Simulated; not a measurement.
# 1T-MnI2 bilayer, AA: dipole of the cell against applied field, fitted and tested on a withheld row

System: 1T-MnI2 bilayer, AA, 4 I and 2 Mn in the cell. Cell as run: a = 4.058, b = 4.058, c = 27.895 Å, angles 90.0, 90.0, 120.0°, 6 atoms. From the study “1T-MnI2 bilayer (AA) in a perpendicular field”.

Method: plane-wave DFT, PBEsol+U-D3(BJ), built-in PAW; response to a field along the normal, atoms held. The program's warnings: stability check not made and xc potential rough in thin density. Semilocal functionals give gaps that are too small, and excitons are not included. Spin-orbit coupling is left out, which matters for the bands of elements this heavy.

The table, with one value held back:

| applied field (V/Å) | dipole of the cell (e·Å) |
| --- | --- |
| -0.05 | -0.0419 |
| 0 | 0.0000 |
| 0.05 | ? |
| 0.1 | 0.0838 |
| 0.2 | 0.1676 |
| 0.3 | 0.2514 |

Fit the rows given and predict the dipole of the cell at applied field = 0.05 V/Å.

**Law.** In a weak field the induced dipole is proportional to the field, so the points should lie on a straight line whose intercept is the permanent dipole. In symbols, p = c0 + c1 F, with dipole of the cell in e·Å.

**Fit.** Least squares on 5 rows: the means are 0.11 for F and 0.09218 for the value; the sums about the means are Sxx = 0.082 and Sxy = 0.068716. So c1 = Sxy/Sxx = 0.838 and c0 = 0.09218 − c1 × 0.11 = 0.

| applied field (V/Å) | computed | fit | computed − fit |
| --- | --- | --- | --- |
| -0.05 | -0.0419 | -0.04190 | 0.00000 |
| 0 | 0.0000 | 0.00000 | 0.00000 |
| 0.1 | 0.0838 | 0.08380 | 0.00000 |
| 0.2 | 0.1676 | 0.16760 | 0.00000 |
| 0.3 | 0.2514 | 0.25140 | 0.00000 |

The slope, 0.838 e Å²/V, is the response of the cell; times 14.40 eV Å it is a polarisability volume α of 12.1 Å³. Over the cell's area of 14.26 Å², 4πα/A = 10.6 Å, which in a slab model is d (1 − 1/ε).

**Prediction.** At applied field = 0.05 V/Å the law predicts 0.04190 e·Å. The computed value is 0.0419 e·Å, within one unit of its last digit of the prediction. The row lies between fitted rows, so this is an interpolation. The miss is of the size of the rounding of the printed values.

Measured cost of this study's runs, whether or not they are used above (PBEsol+U-D3(BJ), spin-polarised, MnI2, 6 atoms, k-mesh 12×12×1, cutoff 420 eV), all on 4 threads of Arm Neoverse V1, shared host:

| run | runs | wall time |
| --- | --- | --- |
| SCF, bands and DOS | 2 | 1.7 min each |
| SCF and bands | 4 | 89 to 91 s each |

[Hosts, paths, dates, database ids (printed as entryN), source tags and the programs' standing remarks are cut or masked in the printed files.]

[Maps of the electrostatic potential energy from the program leave out the sawtooth potential of an applied field or a dipole correction, so their vacuum need not be flat; planar profiles and work functions include it.]
